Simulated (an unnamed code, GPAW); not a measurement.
# Cutoff, mesh and smearing for a 6-layer slab of Rh(100)

Wanted: a convergence study on the slab a 6-layer slab of Rh(100).

Calculated with GPAW 26.7.0 and the unnamed code; unnamed-code plane waves; slab in vacuum with a dipole correction, relaxation, in the first sound run; inputs show where later runs differ.

## 1. The structure

The cell holds 6 atoms: 6 Rh. Its edges and angles: a = 2.687 Å, b = 2.687 Å, c = 25.500 Å, α = 90.0°, β = 90.0°, γ = 90.0°. Vacuum lies along c.

## 2. Relaxing the atoms

The atoms are relaxed first, since the surface dipole, and with it the work function, follows the positions of the outer layers. The lowest 3 atoms are held at bulk positions and keep their forces.

Input file input.yaml:

```yaml
crystal:
  lattice:
    - [2.6870057685, 0.0, 0.0]
    - [0.0, 2.6870057685, 0.0]
    - [0.0, 0.0, 25.5]
  atoms:
    - { symbol: Rh, position: [0.5, 0.5, 0.3137254902] }
    - { symbol: Rh, position: [0.0, 0.0, 0.3882352941] }
    - { symbol: Rh, position: [0.5, 0.5, 0.462745098] }
    - { symbol: Rh, position: [0.0, 0.0, 0.537254902] }
    - { symbol: Rh, position: [0.5, 0.5, 0.6117647059] }
    - { symbol: Rh, position: [0.0, 0.0, 0.6862745098] }
kpoints:
  mp_grid: { grid: [12, 12, 1] }
hamiltonian:
  xc: pbe
scf:
  occupations: { method: fermi_dirac, width: 0.1 }
efield:
  axis: 3
  dipole_correction: true
  ramp_width: 0.05
relax:
  f_tol: 0.02
  max_steps: 60
  constraints: [{ sites: [0, 1, 2] }]
output:
  write_potential: true
  write_density: true
  volumetric_format: npy
```

Command:

```
$ dft run input.yaml --threads 4 --pin off --max-ram 8192MiB --backend cpu --events-out ev --progress --plain --runs-dir out
```

Numbers of over 12 decimals in the logs are rounded to 6 here.

Log:

```text
Engine: dft, x86_64-unknown-linux-gnu
Pseudopotentials: kind: paw
Pseudopotential: Rh, paw, valence charge 17, recommended cutoff 420 eV (normal), Rh.paw
Functional definition: PBE
  parameter kappa = 0.804
  parameter beta = 0.066725
  exchange = pbe_x(kappa = kappa, mu = beta*pi^2/3)
  correlation = pbe_c(beta = beta)
Crystal: 6 atoms, lattice volume = 184.110 Å³
Basis set: ecut = 420 eV, 3633 PW (Γ), exchange–correlation on 36×36×360 points (8 copies of the dense FFT grid, shifted against one another)
Bands: 62, of which v1, the nominal top of the filled ones, is band 51 counted from 1 (50 counted from 0)
Symmetry: 8 space group operations
k-points: 28 of 144
Non-local potential: Rh, projectors of the file, l = 0: 3, l = 1: 2, l = 2: 2, l = 3: 1
PAW form: soft (Blöchl's): semilocal exchange-correlation on the pseudo side does not see the compensation charge
PAW one-centre angular grid: Rh, 590 points (default); XC on 64 Gauss nodes
Initial density: superposition of atomic densities (neutral atoms: chi_scale 0, normalization atom), corrected by the library's trained network
Initial wavefunctions: pseudopotential atomic-orbital guess
Functional: x = pbe(κ = 0.804, μ = 0.219515), c = pbe(β = 0.066725)
SCF iter   1: F=—  HF=-38415.273375 eV  |F-HF|=—  |Δ(HF+E_count)|=         —  Δρ=4.90e-3  dr2=1.96e-1  ethr=1.77e-3  p=0.000 e·Å  D=3.79e-13 V/Å  ΔV_dip=-0.00 eV  dr2_dipole=3.00e-7  V_vac-E_F(+/−)=4.73/4.73 eV  ⟨swp⟩=8.1  Hψ=7937  notcnv=0  defer=15
efield: sawtooth ramp at fractional position 0.9750 (placed from the atoms, in the widest stretch of the axis that holds none; the zero of the levels goes with the place), width 0.0500; the density the first Hamiltonian is built on has a dipole p = 0.000 e·Å; the dipole correction subtracts the counter field D = 3.79e-13 V/Å, which shifts the + side's vacuum level by -0.00 eV against the − side's; the planar-averaged density in the ramp window peaks in size at 1.5e-5 e/Å³
preconditioner: auto → LDOS  [metal: Δε(μ)=0.004 eV  Ē_g=5.765 eV  σ=0.100 eV  W_gap=0.01  n_scr=48 (ndim 8)  ℏωp=20.1 eV  f_vac=0.501  D(μ)=9.36/eV (n_scr^D=84)  β→1.0]
SCF iter   2: F=—  HF=-38415.271516 eV  |F-HF|=—  |Δ(HF+E_count)|=   1.86e-3  Δρ=3.64e-3  dr2=2.26e-2  ethr=1.92e-4  p=-0.000 e·Å  D=-1.16e-4 V/Å  ΔV_dip=0.00 eV  dr2_dipole=1.54e-5  V_vac-E_F(+/−)=5.04/5.03 eV  ⟨swp⟩=2.4  Hψ=2672  notcnv=0  defer=28
SCF iter   3: F=—  HF=-38415.268056 eV  |F-HF|=—  |Δ(HF+E_count)|=   3.46e-3  Δρ=1.06e-3  dr2=4.91e-3  ethr=2.22e-5  p=0.000 e·Å  D=3.66e-5 V/Å  ΔV_dip=-0.00 eV  dr2_dipole=1.66e-5  V_vac-E_F(+/−)=5.00/5.00 eV  ⟨swp⟩=2.9  Hψ=3707  notcnv=0  defer=28
SCF iter   4: F=—  HF=-38415.267020 eV  |F-HF|=—  |Δ(HF+E_count)|=   1.04e-3  Δρ=4.05e-4  dr2=4.54e-4  ethr=4.82e-6  p=0.000 e·Å  D=7.10e-7 V/Å  ΔV_dip=-0.00 eV  dr2_dipole=4.46e-8  V_vac-E_F(+/−)=5.03/5.03 eV  ⟨swp⟩=2.0  Hψ=2394  notcnv=0  defer=28
SCF iter   5: F=—  HF=-38415.266997 eV  |F-HF|=—  |Δ(HF+E_count)|=   2.32e-5  Δρ=8.44e-5  dr2=6.85e-5  ethr=4.45e-7  p=-0.000 e·Å  D=-9.06e-6 V/Å  ΔV_dip=0.00 eV  dr2_dipole=1.50e-7  V_vac-E_F(+/−)=5.04/5.04 eV  ⟨swp⟩=2.2  Hψ=2515  notcnv=0  defer=28
SCF iter   6: F=-38415.267000 eV  HF=-38415.267002 eV  |F-HF|=2.06e-6  |Δ(HF+E_count)|=   5.08e-6  Δρ=3.55e-5  dr2=4.50e-6  ethr=9.80e-9  p=0.000 e·Å  D=3.09e-6 V/Å  ΔV_dip=-0.00 eV  dr2_dipole=4.88e-8  V_vac-E_F(+/−)=5.05/5.05 eV  ⟨swp⟩=11.8  Hψ=16934  notcnv=0
SCF 1 converged in 6 iterations: F = -38415.267000 eV  dr2 = 4.50e-6
  greatest PAW one-centre occupation: 1.000 electrons in one spin orbital (limit 2), on the Rh atom at site 3 (counted from 0), in its partial waves of l = 0
relax step   1: F+E_penalty+E_count = -38415.26700021 eV  Δ(F+E_penalty+E_count) = +0.000e0 eV  max|allowed force component| = 5.436e-1 eV/Å  Δτ_max = 0.0000 Å  (6 SCF iters, dr2 threshold 1.00e-5 eV, accepted)
Initial density: handed on by an earlier stage of this run
Initial wavefunctions: those handed on with the density
iter 1 solved again at ethr=2.33e-4 eV; its pass at ethr=3.10e-3 eV (dr2=2.37e-1 eV) is discarded
SCF iter   1: F=—  HF=-38415.298635 eV  |F-HF|=—  |Δ(HF+E_count)|=         —  Δρ=9.86e-3  dr2=2.44e-1  ethr=2.33e-4  p=0.000 e·Å  D=2.90e-6 V/Å  ΔV_dip=-0.00 eV  dr2_dipole=5.42e-2  V_vac-E_F(+/−)=5.05/5.05 eV  ⟨swp⟩=1.9  Hψ=6250  notcnv=0  defer=25
efield: sawtooth ramp at fractional position 0.9750 (handed on by an earlier solve), width 0.0500; the density the first Hamiltonian is built on has a dipole p = 0.000 e·Å; the dipole correction subtracts the counter field D = 2.90e-6 V/Å, which shifts the + side's vacuum level by -0.00 eV against the − side's; the planar-averaged density in the ramp window peaks in size at 3.4e-6 e/Å³
preconditioner: auto → LDOS  [metal: Δε(μ)=0.003 eV  Ē_g=5.783 eV  σ=0.100 eV  W_gap=0.01  n_scr=48 (ndim 8)  ℏωp=20.1 eV  f_vac=0.499  D(μ)=9.39/eV (n_scr^D=84)  β→1.0]
SCF iter   2: F=—  HF=-38415.290877 eV  |F-HF|=—  |Δ(HF+E_count)|=   7.76e-3  Δρ=4.45e-3  dr2=3.60e-2  ethr=2.33e-4  p=0.001 e·Å  D=8.34e-4 V/Å  ΔV_dip=-0.02 eV  dr2_dipole=4.28e-3  V_vac-E_F(+/−)=5.03/5.05 eV  ⟨swp⟩=2.0  Hψ=2739  notcnv=0  defer=25
SCF iter   3: F=—  HF=-38415.285693 eV  |F-HF|=—  |Δ(HF+E_count)|=   5.18e-3  Δρ=2.45e-3  dr2=1.16e-2  ethr=3.53e-5  p=-0.001 e·Å  D=-1.38e-3 V/Å  ΔV_dip=0.04 eV  dr2_dipole=6.26e-4  V_vac-E_F(+/−)=5.09/5.05 eV  ⟨swp⟩=3.1  Hψ=3739  notcnv=0  defer=25
SCF iter   4: F=—  HF=-38415.282949 eV  |F-HF|=—  |Δ(HF+E_count)|=   2.74e-3  Δρ=6.18e-4  dr2=5.75e-4  ethr=1.14e-5  p=-0.001 e·Å  D=-7.42e-4 V/Å  ΔV_dip=0.02 eV  dr2_dipole=1.32e-5  V_vac-E_F(+/−)=5.07/5.05 eV  ⟨swp⟩=2.3  Hψ=2856  notcnv=0  defer=25
SCF iter   5: F=—  HF=-38415.282850 eV  |F-HF|=—  |Δ(HF+E_count)|=   9.91e-5  Δρ=1.89e-4  dr2=9.71e-5  ethr=5.63e-7  p=-0.001 e·Å  D=-6.64e-4 V/Å  ΔV_dip=0.02 eV  dr2_dipole=1.94e-7  V_vac-E_F(+/−)=5.07/5.05 eV  ⟨swp⟩=2.2  Hψ=2878  notcnv=0  defer=26
SCF iter   6: F=-38415.282845 eV  HF=-38415.282853 eV  |F-HF|=7.80e-6  |Δ(HF+E_count)|=   2.91e-6  Δρ=5.38e-5  dr2=9.85e-6  ethr=1.81e-8  p=-0.001 e·Å  D=-7.25e-4 V/Å  ΔV_dip=0.02 eV  dr2_dipole=4.69e-8  V_vac-E_F(+/−)=5.07/5.05 eV  ⟨swp⟩=13.4  Hψ=18214  notcnv=0
SCF 2 converged in 6 iterations: F = -38415.282845 eV  dr2 = 9.85e-6
  Residual-converged pass: ⟨swp⟩=1.0  Hψ=1849  notcnv=0  max |occ|·‖R‖ = 7.1e-9 eV (tolerance 1.0e-8 eV)  dr2=9.85e-6  dr2_onsite=4.81e-7  max |Δocc| = 2.2e-11
  greatest PAW one-centre occupation: 1.000 electrons in one spin orbital (limit 2), on the Rh atom at site 4 (counted from 0), in its partial waves of l = 0
relax step   2: F+E_penalty+E_count = -38415.28284540 eV  Δ(F+E_penalty+E_count) = -1.585e-2 eV  max|allowed force component| = 2.097e-1 eV/Å  Δτ_max = 0.1119 Å  (6 SCF iters, dr2 threshold 1.85e-5 eV, accepted)
SCF iter   1: F=—  HF=-38415.289567 eV  |F-HF|=—  |Δ(HF+E_count)|=         —  Δρ=3.63e-3  dr2=6.73e-2  ethr=3.07e-4  p=-0.001 e·Å  D=-7.25e-4 V/Å  ΔV_dip=0.02 eV  dr2_dipole=2.85e-2  V_vac-E_F(+/−)=5.07/5.05 eV  ⟨swp⟩=3.8  Hψ=3455  notcnv=0  defer=28
efield: sawtooth ramp at fractional position 0.9750 (handed on by an earlier solve), width 0.0500; the density the first Hamiltonian is built on has a dipole p = -0.001 e·Å; the dipole correction subtracts the counter field D = -7.25e-4 V/Å, which shifts the + side's vacuum level by +0.02 eV against the − side's; the planar-averaged density in the ramp window peaks in size at 5.2e-6 e/Å³
preconditioner: auto → LDOS  [metal: Δε(μ)=0.004 eV  Ē_g=5.790 eV  σ=0.100 eV  W_gap=0.01  n_scr=48 (ndim 8)  ℏωp=20.1 eV  f_vac=0.500  D(μ)=9.48/eV (n_scr^D=84)  β→1.0]
SCF iter   2: F=—  HF=-38415.288085 eV  |F-HF|=—  |Δ(HF+E_count)|=   1.48e-3  Δρ=1.62e-3  dr2=5.18e-3  ethr=6.60e-5  p=-0.001 e·Å  D=-9.72e-4 V/Å  ΔV_dip=0.02 eV  dr2_dipole=4.86e-4  V_vac-E_F(+/−)=5.08/5.05 eV  ⟨swp⟩=2.2  Hψ=2747  notcnv=0  defer=28
SCF iter   3: F=—  HF=-38415.287654 eV  |F-HF|=—  |Δ(HF+E_count)|=   4.31e-4  Δρ=1.17e-3  dr2=2.86e-3  ethr=5.08e-6  p=-0.000 e·Å  D=-3.13e-5 V/Å  ΔV_dip=0.00 eV  dr2_dipole=2.77e-4  V_vac-E_F(+/−)=5.05/5.05 eV  ⟨swp⟩=2.8  Hψ=3472  notcnv=0  defer=28
SCF iter   4: F=—  HF=-38415.287072 eV  |F-HF|=—  |Δ(HF+E_count)|=   5.82e-4  Δρ=1.29e-4  dr2=7.53e-5  ethr=2.80e-6  p=-0.001 e·Å  D=-5.10e-4 V/Å  ΔV_dip=0.01 eV  dr2_dipole=6.57e-8  V_vac-E_F(+/−)=5.07/5.05 eV  ⟨swp⟩=2.6  Hψ=3039  notcnv=0  defer=28
SCF iter   5: F=—  HF=-38415.286735 eV  |F-HF|=—  |Δ(HF+E_count)|=   3.37e-4  Δρ=6.27e-5  dr2=1.66e-5  ethr=7.38e-8  p=-0.001 e·Å  D=-5.07e-4 V/Å  ΔV_dip=0.01 eV  dr2_dipole=9.60e-8  V_vac-E_F(+/−)=5.07/5.05 eV  ⟨swp⟩=2.5  Hψ=2838  notcnv=0  defer=28
SCF iter   6: F=-38415.286739 eV  HF=-38415.286740 eV  |F-HF|=1.14e-6  |Δ(HF+E_count)|=   5.50e-6  Δρ=2.21e-5  dr2=1.89e-6  ethr=2.69e-9  p=-0.001 e·Å  D=-5.04e-4 V/Å  ΔV_dip=0.01 eV  dr2_dipole=1.02e-7  V_vac-E_F(+/−)=5.07/5.05 eV  ⟨swp⟩=11.4  Hψ=15742  notcnv=0
SCF 3 converged in 6 iterations: F = -38415.286739 eV  dr2 = 1.89e-6
relax step   3: F+E_penalty+E_count = -38415.28673930 eV  Δ(F+E_penalty+E_count) = -3.894e-3 eV  max|allowed force component| = 5.302e-3 eV/Å  Δτ_max = 0.0377 Å  (6 SCF iters, dr2 threshold 2.75e-6 eV, accepted)
iter 1 solved again at ethr=1.82e-9 eV; its pass at ethr=3.10e-3 eV (dr2=1.86e-6 eV) is discarded
SCF iter   1: F=—  HF=-38415.287069 eV  |F-HF|=—  |Δ(HF+E_count)|=         —  Δρ=2.20e-5  dr2=1.86e-6  ethr=1.82e-9  p=-0.001 e·Å  D=-5.04e-4 V/Å  ΔV_dip=0.01 eV  dr2_dipole=1.03e-7  V_vac-E_F(+/−)=5.07/5.05 eV  ⟨swp⟩=1.0  Hψ=4259  notcnv=0  defer=28
efield: sawtooth ramp at fractional position 0.9750 (handed on by an earlier solve), width 0.0500; the density the first Hamiltonian is built on has a dipole p = -0.001 e·Å; the dipole correction subtracts the counter field D = -5.04e-4 V/Å, which shifts the + side's vacuum level by +0.01 eV against the − side's; the planar-averaged density in the ramp window peaks in size at 4.6e-6 e/Å³
preconditioner: auto → LDOS  [metal: Δε(μ)=0.002 eV  Ē_g=5.800 eV  σ=0.100 eV  W_gap=0.00  n_scr=48 (ndim 8)  ℏωp=20.1 eV  f_vac=0.500  D(μ)=9.46/eV (n_scr^D=84)  β→1.0]
SCF iter   2: F=—  HF=-38415.286741 eV  |F-HF|=—  |Δ(HF+E_count)|=   3.28e-4  Δρ=1.60e-5  dr2=8.97e-7  ethr=1.82e-9  p=-0.001 e·Å  D=-5.18e-4 V/Å  ΔV_dip=0.01 eV  dr2_dipole=8.69e-9  V_vac-E_F(+/−)=5.07/5.05 eV  ⟨swp⟩=2.0  Hψ=2482  notcnv=0  defer=28
SCF iter   3: F=—  HF=-38415.286741 eV  |F-HF|=—  |Δ(HF+E_count)|=   4.27e-8  Δρ=6.19e-6  dr2=1.49e-7  ethr=8.79e-10  p=-0.001 e·Å  D=-5.09e-4 V/Å  ΔV_dip=0.01 eV  dr2_dipole=3.82e-9  V_vac-E_F(+/−)=5.07/5.05 eV  ⟨swp⟩=2.0  Hψ=2492  notcnv=0  defer=28
SCF iter   4: F=-38415.286741 eV  HF=-38415.286741 eV  |F-HF|=4.37e-9  |Δ(HF+E_count)|=   6.30e-8  Δρ=2.10e-6  dr2=1.18e-8  ethr=9.80e-11  p=-0.001 e·Å  D=-5.09e-4 V/Å  ΔV_dip=0.01 eV  dr2_dipole=1.21e-10  V_vac-E_F(+/−)=5.07/5.05 eV  ⟨swp⟩=10.6  Hψ=13170  notcnv=0
SCF 4 converged in 4 iterations: F = -38415.286741 eV  dr2 = 1.18e-8
relax step   4: F+E_penalty+E_count = -38415.28674099 eV  Δ(F+E_penalty+E_count) = -1.691e-6 eV  max|allowed force component| = 5.354e-3 eV/Å  Δτ_max = 0.0000 Å  (4 SCF iters, accepted)
NSCF: frozen V_eff on 28 k-points
the band table was solved once a step of the walk had ended and its energy, with any forces and stress, was formed, with the checks that follow a solve (9038 applications of the Hamiltonian). They found nothing against the state; the energy, forces and stress were not computed again (output.eigenvalues in the input reference)
WARN: The input density's exchange-correlation potential varies sharply where the density is thin. Do not read a vacuum level from v_tot or v_xc, or from such a field of the output density. On a cell that repeats whose density bears no net charge and no dipole along the vacuum's axis use v_es (v_loc + v_h of the components); under efield.dipole_correction with no amplitude use v_es + v_field, which holds any external [...]
SCF converged after 4 iterations
Free energy (F): -38415.286741 eV
Harris-Foulkes:  -38415.286741 eV  (|F-HF|=4.37e-9)
Internal energy: -38414.971998 eV  (E = F + TS)
E sigma→0 (E₀):  -38415.129370 eV
Entropy (-TS):   -0.314743 eV (-52.457 meV/atom)
Fermi energy:    7.248129 eV
Dipole field:    D = -0.000494 V/Å  (p = -0.000502 e·Å, saw-weighted, corrected)
Work function:   Φ+ = 5.0665 eV   Φ− = 5.0539 eV
Levels:          The Fermi level and band energies are counted from a zero that moves with the ramp; work functions are not
--- Per-component energies (eV) ---
  E_band       = -2030.505634
  E_kinetic    = 3436.326807
  E_local      = -179579.734899  (includes V_loc(G=0)·N_el)
  E_nonlocal   = 2132.229336
  E_hartree    = 87638.127244
  E_xc         = -1327.767592
  E_vxc        = -1666.341445  (∫ρ·V_xc dr)
  E_paw        = -21523.164391  (= ΣΔE_a)
  E_vpaw       = -1629.240179  (= ΣTr[D̂ρ^β])
  E_aug_tail   = 0.005145  (compensation charges beyond the density's cutoff)
  E_efield     = 0.000000  (sawtooth field / dipole correction)
  E_vefield    = 0.001233  (∫n·V_field dr)
  E_ewald      = 70809.006351
  E_smearing   = -0.314743  (= −TS)
  E_closure    = -0.000000  (closes the sum)
  Σ components = -38415.286741   (vs F -38415.286741, Δ=0.00e0)
--- Forces (eV/Å), atoms counted from 1 ---
  atom   1  Rh     0.00000000     0.00000000     0.31299706
  atom   2  Rh     0.00000000     0.00000000    -0.47033899
  atom   3  Rh     0.00000000     0.00000000     0.15740500
  atom   4  Rh     0.00000000     0.00000000    -0.00535362
  atom   5  Rh     0.00000000     0.00000000     0.00351833
  atom   6  Rh     0.00000000     0.00000000     0.00174355
  max |Σ_I F_I| component: 2.87e-5 eV/Å
--- Band table (eV; the first three rows and the last of 28) ---
  k-point 0: bands = [... 47 lower, 6.6161, 6.7030, 6.7030, 7.0456, 7.2495, 7.4536, 7.5887, 7.5887, ... 7 higher]
  k-point 1: bands = [... 47 lower, 6.3727, 6.5019, 6.6222, 7.1163, 7.1414, 7.1947, 7.3243, 7.6599, ... 7 higher]
  k-point 2: bands = [... 47 lower, 6.2326, 6.3112, 6.4219, 6.5497, 6.8983, 7.1074, 7.3701, 7.4421, ... 7 higher]
  k-point 27: bands = [... 47 lower, 7.6337, 8.2202, 8.2466, 8.2789, 8.3234, 8.7314, 8.7867, 11.3811, ... 7 higher]
--- Relaxed structure (4 steps of the walk, 4 accepted, 0 SCFs on fresh bases) ---
  F+E_penalty+E_count = -38415.28674099 eV   max|allowed force component| = 5.354e-3 eV/Å
  atoms:
    - { symbol: Rh, position: [0.5, 0.5, 0.3137254902] }
    - { symbol: Rh, position: [0.0, 0.0, 0.3882352941] }
    - { symbol: Rh, position: [0.5, 0.5, 0.462745098] }
    - { symbol: Rh, position: [0, 0.0, 0.539055] }
    - { symbol: Rh, position: [0.5, 0.5, 0.614676] }
    - { symbol: Rh, position: [0, 0.0, 0.687322] }
```

Elapsed: 17 s, on 4 threads of Intel Xeon Platinum 8488C (Sapphire Rapids), shared host; peak memory 0.71 GiB; 65 s of CPU time.

Relaxation path:

```csv
step,energy less that of the first step (eV),largest force component (eV/Å)
1,0.0000,0.5436
2,-0.0158,0.2097
3,-0.0197,0.0053
4,-0.0197,0.0054
```

The run keeps the 8 symmetry operations that it works with, so distortions that break them were not tested.

The atoms that moved most (Å):

```csv
atom,dx,dy,dz,length
Rh5,0.000,0.000,0.074,0.074
Rh4,0.000,0.000,0.046,0.046
Rh6,0.000,0.000,0.027,0.027
```

Final coordinates:

```xyz
6
Lattice="2.6870 0.0000 0.0000 0.0000 2.6870 0.0000 0.0000 0.0000 25.5000" Properties=species:S:1:pos:R:3
Rh    1.3435    1.3435    8.0000
Rh    0.0000    0.0000    9.9000
Rh    1.3435    1.3435   11.8000
Rh    0.0000    0.0000   13.7459
Rh    1.3435    1.3435   15.6742
Rh    0.0000    0.0000   17.5267
```

Numbers from this step:

* free energy: -38415.2867 eV
* smearing term TS: 0.3147 eV
* symmetry operations: 8
* upper work function: 5.066 eV
* lower work function: 5.054 eV
* dipole along the normal: -5.02e-4 e·Å
* dipole field: -4.94e-4 V/Å
* vacuum level above: 12.31 eV
* vacuum level below: 12.30 eV

Table of electrostatic potential energy of an electron (with the applied field's), less the Fermi level, planar mean by z:

z (Å), electrostatic potential energy of an electron (with the applied field's), less the Fermi level, planar mean (eV) and a bar from the least value:
```
      0.0        5.1 ##############################
      0.5        5.1 ##############################
      1.0        5.1 ##############################
      1.5        5.1 ##############################
      2.0        5.1 ##############################
      2.5        5.1 ##############################
      3.0        5.1 ##############################
      3.5        5.1 ##############################
      4.0        5.1 ##############################
      4.5        5.0 ##############################
      5.0        5.0 ##############################
      5.5        5.0 ##############################
      6.0        4.8 ##############################
      6.5        4.0 #############################
      7.0        0.9 #########################
      7.5      -12.0 ###########
      8.0      -21.7 
      8.5      -12.4 ##########
      9.0       -3.5 ####################
      9.5      -15.8 #######
     10.0      -21.6 
     10.5       -9.8 #############
     11.0       -4.9 ###################
     11.5      -18.4 ####
     12.0      -20.4 #
     12.5       -6.8 #################
     13.0       -5.7 ##################
     13.5      -19.5 ##
     14.0      -19.4 ###
     14.5       -5.6 ##################
     15.0       -7.5 ################
     15.5      -20.8 #
     16.0      -17.9 ####
     16.5       -4.8 ###################
     17.0      -11.8 ###########
     17.5      -21.7 
     18.0      -12.9 ##########
     18.5        0.6 #########################
     19.0        3.9 #############################
     19.5        4.8 ##############################
     20.0        5.0 ##############################
     20.5        5.0 ##############################
     21.0        5.1 ##############################
     21.5        5.1 ##############################
     22.0        5.1 ##############################
     22.5        5.1 ##############################
     23.0        5.1 ##############################
     23.5        5.1 ##############################
     24.0        5.1 ##############################
     24.5        5.1 ##############################
     25.0        5.1 ##############################
```

The valence density, planar mean oscillates, so the rows of the table below give means over windows of 1.98 Å about each position, cut where the curve ends. Its maxima inside the range that stand out by 2 % of the span (Å: e/Å³): 7.9: 2.17, 9.9: 2.23, 11.8: 2.21, 13.7: 2.22, 15.7: 2.21, 17.6: 2.19. Its minima: 8.9: 0.438, 10.9: 0.444, 12.8: 0.404, 14.7: 0.418, 16.6: 0.472.

Valence density, planar mean against z; means over each step:

```csv
z (Å),"valence density, planar mean (e/Å³)"
2.97,1.1e-5
4.95,0.00178
6.93,0.506
8.91,1.28
10.89,1.28
12.87,1.23
14.85,1.24
16.83,1.30
18.81,0.300
20.79,0.00104
22.77,6.3e-6
```

The relaxation lowered the energy of the cell by 0.0197 eV.

(Continued in part 2 of 3.)

[Logs are printed without paths, hosts, clocks, repeated set-up lines and the standing remarks that a program may print on its own settings, such as how far it seeks lower states.]

[Hosts, paths, dates, database ids (printed as entryN), source tags and the programs' standing remarks are cut or masked in the printed files.]
